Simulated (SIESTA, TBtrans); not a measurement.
# Transport through 3 layers of Ni in Cu(100), on the host's in-plane sites (relaxed at zero bias, lead layers held)

Which level of theory is enough for the transmission of 3 layers of Ni in Cu(100), on the host's in-plane sites (relaxed at zero bias, lead layers held)? The current runs along the third cell vector; the first and last atoms are layers of the leads.

Calculated with SIESTA 5.4.2 and TBtrans 5.4.2; PBE, numerical atomic orbitals (DZP), PseudoDojo norm-conserving files converted to PSML; other levels are named step by step, in the first sound run; inputs show where later runs differ.

Most raw output is cut from this account.

In doubt: a PseudoDojo file used here is known to give poor structures and forces, which bears on pressures, cells, forces and phonons.

### 1. The structure

The cell holds 16 atoms: 13 Cu and 3 Ni. Cell: a = 2.574 Å, b = 2.574 Å, c = 28.598 Å, α = 90.0°, β = 90.0°, γ = 90.0°. Regions: left electrode layer, 4 atoms (4 Cu); scattering region, 8 atoms (5 Cu and 3 Ni); right electrode layer, 4 atoms (4 Cu). The structure's axis is c.

### 2. Relaxation with the leads held

The cell was put together by a script, and a conductance hangs on how the channel binds, so the channel relaxes first, in a cell of fixed length. The input lists the atoms that are held; the electrode layers are among them, since they must match the electrode run.

The input, RELAX.fdf:

```
SystemLabel RELAX
NumberOfAtoms 16
NumberOfSpecies 2
%block ChemicalSpeciesLabel
  1 29 Cu
  2 28 Ni
%endblock ChemicalSpeciesLabel
LatticeConstant 1.0 Ang
%block LatticeVectors
  2.573869 0.000000 0.000000
  0.000000 2.573869 0.000000
  0.000000 0.000000 28.597607
%endblock LatticeVectors
AtomicCoordinatesFormat Ang
%block AtomicCoordinatesAndAtomicSpecies
  0.000000 0.000000 0.910000 1
  1.286934 1.286934 2.730000 1
  0.000000 0.000000 4.550000 1
  1.286934 1.286934 6.370000 1
  0.000000 0.000000 8.190000 1
  1.286934 1.286934 10.010000 1
  0.000000 0.000000 11.742934 2
  1.286934 1.286934 13.388803 2
  0.000000 0.000000 15.034672 2
  1.286934 1.286934 16.767607 1
  0.000000 0.000000 18.587607 1
  1.286934 1.286934 20.407607 1
  0.000000 0.000000 22.227607 1
  1.286934 1.286934 24.047607 1
  0.000000 0.000000 25.867607 1
  1.286934 1.286934 27.687607 1
%endblock AtomicCoordinatesAndAtomicSpecies
%block DM.InitSpin
  7 0.70
  8 0.70
  9 0.70
%endblock DM.InitSpin
XC.Functional GGA
XC.Authors PBE
PAO.BasisSize DZP
PAO.EnergyShift 0.01 Ry
PAO.SplitNorm 0.15
Mesh.Cutoff 200 Ry
ElectronicTemperature 1200 K
Spin polarized
MaxSCFIterations 100
SCF.MustConverge false
SCF.DM.Tolerance 0.001
SCF.H.Tolerance 0.01 eV
SCF.Mixer.Method Pulay
SCF.Mixer.Weight 0.1
SCF.Mixer.History 8
WriteMullikenPop 1
%block kgrid.MonkhorstPack
  4 0 0 0.0
  0 4 0 0.0
  0 0 1 0.0
%endblock kgrid.MonkhorstPack
Diag.ParallelOverK true
MD.TypeOfRun Broyden
MD.Steps 14
MD.MaxForceTol 0.1 eV/Ang
MD.MaxDispl 0.15 Ang
Geometry.Must.Converge false
WriteForces true
WriteMDXmol true
%block Geometry.Constraints
  atom [1 -- 4]
  atom [13 -- 16]
%endblock Geometry.Constraints
```

The run is started by

```bash
$ OMP_NUM_THREADS=1 mpirun -n 4 siesta RELAX.fdf > relax.out
```

The job ended after 65 s (4 MPI ranks of Arm Neoverse V1, shared host; peak memory 0.85 GiB).

Relaxation path:

```
step  energy less that of the first step (eV)
   1                                   0.0000
   2                                  -0.0016
```

The atoms that moved most (Å):

```
atom     dx     dy      dz  length
 Cu6  0.000  0.000  -0.029   0.029
Cu10  0.000  0.000   0.028   0.028
Cu11  0.000  0.000  -0.008   0.008
 Cu5  0.000  0.000   0.007   0.007
```

The relaxed structure:

```cif
data_structure
_symmetry_space_group_name_H-M 'P 1'
_symmetry_Int_Tables_number 1
_cell_length_a 2.5739
_cell_length_b 2.5739
_cell_length_c 28.5976
_cell_angle_alpha 90.000
_cell_angle_beta 90.000
_cell_angle_gamma 90.000
_cell_volume 189.45
loop_
_atom_site_label
_atom_site_type_symbol
_atom_site_fract_x
_atom_site_fract_y
_atom_site_fract_z
_atom_site_occupancy
Cu1 Cu 0.00000 0.00000 0.03182 1
Cu2 Cu 0.50000 0.50000 0.09546 1
Cu3 Cu 0.00000 0.00000 0.15910 1
Cu4 Cu 0.50000 0.50000 0.22275 1
Cu5 Cu 0.00000 0.00000 0.28664 1
Cu6 Cu 0.50000 0.50000 0.34901 1
Ni7 Ni 0.00000 0.00000 0.41051 1
Ni8 Ni 0.50000 0.50000 0.46824 1
Ni9 Ni 0.00000 0.00000 0.52580 1
Cu10 Cu 0.50000 0.50000 0.58732 1
Cu11 Cu 0.00000 0.00000 0.64968 1
Cu12 Cu 0.50000 0.50000 0.71348 1
Cu13 Cu 0.00000 0.00000 0.77725 1
Cu14 Cu 0.50000 0.50000 0.84090 1
Cu15 Cu 0.00000 0.00000 0.90454 1
Cu16 Cu 0.50000 0.50000 0.96818 1
```

Numbers from this step:

| Quantity | Value |
| --- | --- |
| free energy | -80751.2979 eV |
| Fermi energy | -1.416 eV |
| orbitals | 304 |
| largest force component on a free atom | 0.07924 eV/Å |
| geometry steps | 3 |

Mulliken moment by atom:

```
atom  Mulliken moment (μB)
 Cu1                 0.005
 Cu2                 0.005
 Cu3                 0.004
 Cu4                 0.002
 Cu5                -0.007
 Cu6                -0.029
 Ni7                 0.467
 Ni8                 0.556
 Ni9                 0.468
Cu10                -0.029
Cu11                -0.008
Cu12                 0.002
Cu13                 0.004
Cu14                 0.005
Cu15                 0.005
Cu16                 0.005
```

The path lists 2 of the run's 3 geometries; the energy of the last one is missing from the table. From the first geometry to the last the energy changes by -0.00697 eV.

### 3. The electrode

This step: PBE, numerical atomic orbitals (DZP), PseudoDojo norm-conserving files converted to PSML; periodic bulk run (SIESTA 5.4.2).

System of this step: principal layer of the lead. The cell holds 4 atoms: 4 Cu. Cell: a = 2.574 Å, b = 2.574 Å, c = 7.280 Å, α = 90.0°, β = 90.0°, γ = 90.0°. The structure's axis is c.

First the electrode alone: a periodic run of one principal layer, saved for the self-energies. Its Fermi level is the reference for all that follows.

The input, ELEC.fdf:

```
SystemLabel ELEC
NumberOfAtoms 4
NumberOfSpecies 2
%block ChemicalSpeciesLabel
  1 29 Cu
  2 28 Ni
%endblock ChemicalSpeciesLabel
LatticeConstant 1.0 Ang
%block LatticeVectors
  2.573869 0.000000 0.000000
  0.000000 2.573869 0.000000
  0.000000 0.000000 7.280000
%endblock LatticeVectors
AtomicCoordinatesFormat Ang
%block AtomicCoordinatesAndAtomicSpecies
  0.000000 0.000000 0.910000 1
  1.286934 1.286934 2.730000 1
  0.000000 0.000000 4.550000 1
  1.286934 1.286934 6.370000 1
%endblock AtomicCoordinatesAndAtomicSpecies
%block DM.InitSpin
%endblock DM.InitSpin
XC.Functional GGA
XC.Authors PBE
PAO.BasisSize DZP
PAO.EnergyShift 0.01 Ry
PAO.SplitNorm 0.15
Mesh.Cutoff 300 Ry
ElectronicTemperature 300 K
Spin polarized
MaxSCFIterations 200
SCF.MustConverge true
SCF.DM.Tolerance 0.0001
SCF.H.Tolerance 0.001 eV
SCF.Mixer.Method Pulay
SCF.Mixer.Weight 0.05
SCF.Mixer.History 10
WriteMullikenPop 1
%block kgrid.MonkhorstPack
  10 0 0 0.0
  0 10 0 0.0
  0 0 14 0.0
%endblock kgrid.MonkhorstPack
Diag.ParallelOverK true
TS.HS.Save true
TS.DE.Save true
```

The run is started by

```bash
$ OMP_NUM_THREADS=1 mpirun -n 4 siesta ELEC.fdf > periodic.lead.out
```

Elapsed: 23 s, on 4 MPI ranks; peak memory 0.72 GiB.

Numbers from this step:

```
free energy                                    : -20633.3220 eV
Fermi energy                                   : -1.046 eV
orbitals                                       : 76
largest coupling past the next principal layer : 0 eV
```

The Mulliken moment vanishes on all atoms.

SIESTA lists orbital radii in bohr. The longest on the lead's atoms, 6.29 bohr, is 3.33 Å, so two such orbitals overlap up to 6.66 Å; the nearest atoms of layers two apart are 9.28 Å apart. The projectors of the pseudopotentials let the Hamiltonian reach a little farther than the overlap.

The open system couples each principal layer to its neighbours alone. The stored Hamiltonian has no element past the next layer.

### 4. Self-consistent junction, 0 V, case PBE, DZP, periodic

This step: PBE, numerical atomic orbitals (DZP), PseudoDojo norm-conserving files converted to PSML; periodic run of the junction (SIESTA 5.4.2).

System of this step: 3 layers of Ni in Cu(100), on the host's in-plane sites as built, then relaxed. The cell holds 16 atoms: 13 Cu and 3 Ni. Cell: a = 2.574 Å, b = 2.574 Å, c = 28.598 Å, α = 90.0°, β = 90.0°, γ = 90.0°. Regions: left electrode layer, 4 atoms (4 Cu); scattering region, 8 atoms (5 Cu and 3 Ni); right electrode layer, 4 atoms (4 Cu). The structure's axis is c.

The junction runs as a periodic cell, and its Hamiltonian is saved for the transmission.

The input, DEV.fdf:

```
SystemLabel DEV
NumberOfAtoms 16
NumberOfSpecies 2
%block ChemicalSpeciesLabel
  1 29 Cu
  2 28 Ni
%endblock ChemicalSpeciesLabel
LatticeConstant 1.0 Ang
%block LatticeVectors
  2.573869 0.000000 0.000000
  0.000000 2.573869 0.000000
  0.000000 0.000000 28.597607
%endblock LatticeVectors
AtomicCoordinatesFormat Ang
%block AtomicCoordinatesAndAtomicSpecies
  0.000000 0.000000 0.910000 1
  1.286934 1.286934 2.730000 1
  0.000000 0.000000 4.550000 1
  1.286934 1.286934 6.370000 1
  -0.000000 -0.000000 8.197187 1
  1.286934 1.286934 9.980935 1
  -0.000000 -0.000000 11.739713 2
  1.286934 1.286934 13.390673 2
  -0.000000 -0.000000 15.036619 2
  1.286934 1.286934 16.795898 1
  -0.000000 -0.000000 18.579275 1
  1.286922 1.286922 20.403825 1
  0.000000 0.000000 22.227607 1
  1.286934 1.286934 24.047607 1
  0.000000 0.000000 25.867607 1
  1.286934 1.286934 27.687607 1
%endblock AtomicCoordinatesAndAtomicSpecies
%block DM.InitSpin
  7 0.70
  8 0.70
  9 0.70
%endblock DM.InitSpin
XC.Functional GGA
XC.Authors PBE
PAO.BasisSize DZP
PAO.EnergyShift 0.01 Ry
PAO.SplitNorm 0.15
Mesh.Cutoff 300 Ry
ElectronicTemperature 300 K
Spin polarized
MaxSCFIterations 200
SCF.MustConverge true
SCF.DM.Tolerance 0.0001
SCF.H.Tolerance 0.001 eV
SCF.Mixer.Method Pulay
SCF.Mixer.Weight 0.05
SCF.Mixer.History 10
WriteMullikenPop 1
%block kgrid.MonkhorstPack
  10 0 0 0.0
  0 10 0 0.0
  0 0 2 0.0
%endblock kgrid.MonkhorstPack
%block TS.Elecs
  Left
  Right
%endblock TS.Elecs
%block TS.Elec.Left
  HS ELEC.TSHS
  DM-init bulk
  chemical-potential Left
  semi-inf-direction -A3
  electrode-position 1
  bulk true
  Eta 0.0001 eV
  Out-of-core true
  tbt.Out-of-core false
%endblock TS.Elec.Left
%block TS.Elec.Right
  HS ELEC.TSHS
  DM-init bulk
  chemical-potential Right
  semi-inf-direction +A3
  electrode-position end -1
  bulk true
  Eta 0.0001 eV
  Out-of-core true
  tbt.Out-of-core false
%endblock TS.Elec.Right
%block TS.ChemPots
  Left
  Right
%endblock TS.ChemPots
%block TS.ChemPot.Left
  mu V/2
  contour.eq
    begin
      C-Left
      T-Left
    end
%endblock TS.ChemPot.Left
%block TS.Contour.C-Left
  part circle
  from -130.0 eV + V/2 to -10 kT + V/2
  points 40
  method g-legendre
%endblock TS.Contour.C-Left
%block TS.Contour.T-Left
  part tail
  from prev to inf
  points 10
  method g-fermi
%endblock TS.Contour.T-Left
%block TS.ChemPot.Right
  mu -V/2
  contour.eq
    begin
      C-Right
      T-Right
    end
%endblock TS.ChemPot.Right
%block TS.Contour.C-Right
  part circle
  from -130.0 eV - V/2 to -10 kT - V/2
  points 40
  method g-legendre
%endblock TS.Contour.C-Right
%block TS.Contour.T-Right
  part tail
  from prev to inf
  points 10
  method g-fermi
%endblock TS.Contour.T-Right
TS.Elecs.Neglect.Principal true
TS.Contours.Eq.Pole 2.5 eV
%block TS.Contours.nEq
  neq
%endblock TS.Contours.nEq
%block TS.Contour.nEq.neq
  part line
  from -|V|/2 - 5 kT to |V|/2 + 5 kT
  delta 0.02 eV
  method mid-rule
%endblock TS.Contour.nEq.neq
Diag.ParallelOverK true
SaveElectrostaticPotential true
DM.UseSaveDM true
SolutionMethod diagon
TS.HS.Save true
```

The run is started by

```bash
$ OMP_NUM_THREADS=1 mpirun -n 4 siesta DEV.fdf > periodic.scf0.out
```

Wall time 5.3 min (4 MPI ranks); peak memory 0.93 GiB.

This step gave:

```
free energy  : -80751.8101 eV
Fermi energy : -1.497 eV
orbitals     : 304
```

Mulliken moment by atom:

```
atom  Mulliken moment (μB)
 Cu1                 0.002
 Cu2                 0.002
 Cu3                 0.000
 Cu4                -0.002
 Cu5                -0.005
 Cu6                -0.027
 Ni7                 0.538
 Ni8                 0.672
 Ni9                 0.539
Cu10                -0.027
Cu11                -0.005
Cu12                -0.002
Cu13                 0.000
Cu14                 0.001
Cu15                 0.002
Cu16                 0.000
```

This run is periodic; the leads' self-energies come in only at the next step.

### 5. Transmission at zero bias, case PBE, DZP, periodic

This step: PBE, numerical atomic orbitals (DZP), PseudoDojo norm-conserving files converted to PSML; Hamiltonian of the periodic cell between leads' self-energies (TBtrans 5.4.2).

With the Hamiltonian fixed, the transmission follows on an energy grid along the real axis; no further self-consistency is needed.

The input, TBT.fdf:

```
TS.Voltage 0 eV
TBT.HS DEV.TSHS
%block TBT.k
  20 0 0 0.0
  0 20 0 0.0
  0 0 1 0.0
%endblock TBT.k
%block TBT.Contour.line
  from -1.02 eV to 1.02 eV
  delta 0.04 eV
  method mid-rule
%endblock TBT.Contour.line
TBT.T.Bulk true
TBT.DOS.Gf true
TBT.T.Eig 0
TBT.Elecs.Eta 0.0001 eV
%include DEV.fdf
```

The run is started by

```bash
$ OMP_NUM_THREADS=1 mpirun -n 4 tbtrans TBT.fdf > periodic.tbt0.out
```

Run time: 4.4 min. Hardware: 4 MPI ranks; peak memory 0.27 GiB.

Numbers from this step:

- transmission of spin up: 0.7792
- transmission of spin down: 0.4737
- open channels, spin up: 0.8922
- open channels, spin down: 0.8922
- conductance: 0.6369 G₀
- conductance per area: 7.45e14 S/m²

Each spin. The transmission by energy, zero at the Fermi level:

```
energy (eV)     up   down
     -1.000  0.398  0.319
     -0.960  0.452  0.319
     -0.880  0.534  0.379
     -0.840  0.588  0.362
     -0.800  0.610  0.370
     -0.720  0.493  0.426
     -0.680  0.511  0.417
     -0.640  0.521  0.434
     -0.560  0.664  0.521
     -0.520  0.675  0.516
     -0.440  0.675  0.525
     -0.400  0.734  0.558
     -0.360  0.753  0.544
     -0.280  0.759  0.579
     -0.240  0.759  0.622
     -0.200  0.761  0.594
     -0.120  0.768  0.558
     -0.080  0.767  0.527
     -0.040  0.777  0.488
      0.000  0.779  0.474
      0.040  0.802  0.488
      0.080  0.818  0.467
      0.120  0.830  0.516
      0.200  0.847  0.722
      0.240  0.852  0.743
      0.280  0.860  0.748
      0.360  0.876  0.761
      0.400  0.880  0.768
      0.440  0.883  0.769
      0.520  0.886  0.794
      0.560  0.886  0.805
      0.640  0.879  0.838
      0.680  0.870  0.836
      0.720  0.873  0.844
      0.800  0.857  0.834
      0.840  0.866  0.844
      0.880  0.874  0.850
      0.960  0.885  0.855
      1.000  0.889  0.857
```

At the mean Fermi level; k in fractions of b1, b2. Transmission by k, spin up, the first 40 of 202 rows:

```
   k1    k2  weight         t
-0.45     0   0.005    0.9906
 -0.4     0   0.005    0.9964
-0.35     0   0.005     0.999
 -0.3     0   0.005    0.9997
-0.25     0   0.005    0.9998
 -0.2     0   0.005    0.9997
-0.15     0   0.005    0.9998
 -0.1     0   0.005    0.9998
-0.05     0   0.005     0.998
    0     0  0.0025     0.996
  0.5     0  0.0025  2.15e-13
-0.45  0.05   0.005    0.9976
 -0.4  0.05   0.005    0.9992
-0.35  0.05   0.005    0.9997
 -0.3  0.05   0.005    0.9999
-0.25  0.05   0.005    0.9998
 -0.2  0.05   0.005    0.9997
-0.15  0.05   0.005    0.9997
 -0.1  0.05   0.005    0.9999
-0.05  0.05   0.005    0.9991
    0  0.05   0.005     0.998
 0.05  0.05   0.005    0.9991
  0.1  0.05   0.005    0.9999
 0.15  0.05   0.005    0.9997
  0.2  0.05   0.005    0.9997
 0.25  0.05   0.005    0.9998
  0.3  0.05   0.005    0.9999
 0.35  0.05   0.005    0.9997
  0.4  0.05   0.005    0.9992
 0.45  0.05   0.005    0.9976
  0.5  0.05   0.005  2.33e-12
-0.45   0.1   0.005  0.004514
 -0.4   0.1   0.005    0.9999
-0.35   0.1   0.005    0.9998
 -0.3   0.1   0.005    0.9995
-0.25   0.1   0.005    0.9992
 -0.2   0.1   0.005    0.9991
-0.15   0.1   0.005    0.9991
 -0.1   0.1   0.005    0.9995
-0.05   0.1   0.005    0.9999
```

Mulliken DOS an atom, spin up over height of the atomic layer and energy from the Fermi level.

Ten even steps from '_' (0.10 states/eV) to '@' (1.79 states/eV), each cell a mean:
```
________________
________________
________________
________________
________________
________________
________________
________________
________________
________________
________________
________________
________________
________________
________________
____::--::______
____......______
____@@%%@@______
____@@%%@@______
____--::--______
____++==++______
__..##==##..____
```
Columns: height of the atomic layer (Å) from 8.20 to 20.4 (not evenly spaced); rows upwards: energy from the Fermi level (eV) from -1 to 1.

At the mean Fermi level; k in fractions of b1, b2. Transmission by k, spin down, the first 40 of 202 rows:

```
   k1    k2  weight         t
-0.45     0   0.005    0.7885
 -0.4     0   0.005    0.7572
-0.35     0   0.005    0.8715
 -0.3     0   0.005    0.9934
-0.25     0   0.005    0.9966
 -0.2     0   0.005    0.9979
-0.15     0   0.005    0.9991
 -0.1     0   0.005    0.9681
-0.05     0   0.005    0.1596
    0     0  0.0025    0.9945
  0.5     0  0.0025  2.16e-14
-0.45  0.05   0.005     0.102
 -0.4  0.05   0.005    0.1378
-0.35  0.05   0.005    0.5471
 -0.3  0.05   0.005   0.00318
-0.25  0.05   0.005    0.2243
 -0.2  0.05   0.005    0.5417
-0.15  0.05   0.005    0.6859
 -0.1  0.05   0.005    0.6671
-0.05  0.05   0.005  0.002443
    0  0.05   0.005    0.1596
 0.05  0.05   0.005  0.002443
  0.1  0.05   0.005    0.6671
 0.15  0.05   0.005    0.6859
  0.2  0.05   0.005    0.5417
 0.25  0.05   0.005    0.2243
  0.3  0.05   0.005   0.00318
 0.35  0.05   0.005    0.5471
  0.4  0.05   0.005    0.1378
 0.45  0.05   0.005     0.102
  0.5  0.05   0.005  6.73e-14
-0.45   0.1   0.005  0.004569
 -0.4   0.1   0.005   0.00644
-0.35   0.1   0.005   6.13e-6
 -0.3   0.1   0.005    0.1654
-0.25   0.1   0.005    0.4569
 -0.2   0.1   0.005    0.7038
-0.15   0.1   0.005    0.8606
 -0.1   0.1   0.005    0.8849
-0.05   0.1   0.005    0.6671
```

Mulliken DOS an atom, spin down over height of the atomic layer and energy from the Fermi level.

Ten even steps from '0' (0 states/eV) to '9' (49 states/eV), each cell a mean:
```
00000000
00000000
00000000
00000000
00000000
00000000
00000000
00000000
00000000
00959000
00000000
00000000
00000000
00000000
00000000
00000000
00000000
00000000
00000000
00000000
00000000
00000000
```
Columns: height of the atomic layer (Å) from 8.20 to 20.4 (not evenly spaced); rows upwards: energy from the Fermi level (eV) from -1 to 1.

Each spin. Table of open channels of the lead, up = down by energy, zero at the Fermi level:

```
energy (eV)  open channels of the lead, up = down
     -1.000                                 0.772
     -0.960                                 0.772
     -0.880                                 0.782
     -0.840                                 0.812
     -0.800                                 0.772
     -0.720                                 0.792
     -0.680                                 0.812
     -0.640                                 0.812
     -0.560                                 0.852
     -0.520                                 0.852
     -0.440                                 0.862
     -0.400                                 0.882
     -0.360                                 0.882
     -0.280                                 0.882
     -0.240                                 0.882
     -0.200                                 0.852
     -0.120                                 0.892
     -0.080                                 0.892
     -0.040                                 0.912
      0.000                                 0.892
      0.040                                 0.892
      0.080                                 0.892
      0.120                                 0.912
      0.200                                 0.912
      0.240                                 0.912
      0.280                                 0.932
      0.360                                 0.952
      0.400                                 0.952
      0.440                                 0.952
      0.520                                 0.952
      0.560                                 0.972
      0.640                                 0.942
      0.680                                 0.922
      0.720                                 0.922
      0.800                                 0.902
      0.840                                 0.932
      0.880                                 0.932
      0.960                                 0.952
      1.000                                 0.952
```

The conductance is 0.637 G0. By hand: With G0 = 2e²/h = 77.48 µS, G = 0.637 × 77.48 µS = 49.3 µS, a resistance of 20.3 kΩ a cell. Per area that is a resistance of 0.00134 Ω µm².

(Continued in part 2 of 2.)

[Logs are printed without paths, hosts, clocks, repeated set-up lines and the standing remarks that a program may print on its own settings, such as how far it seeks lower states.]

[Hosts, paths, dates, database ids (printed as entryN), source tags and the programs' standing remarks are cut or masked in the printed files.]
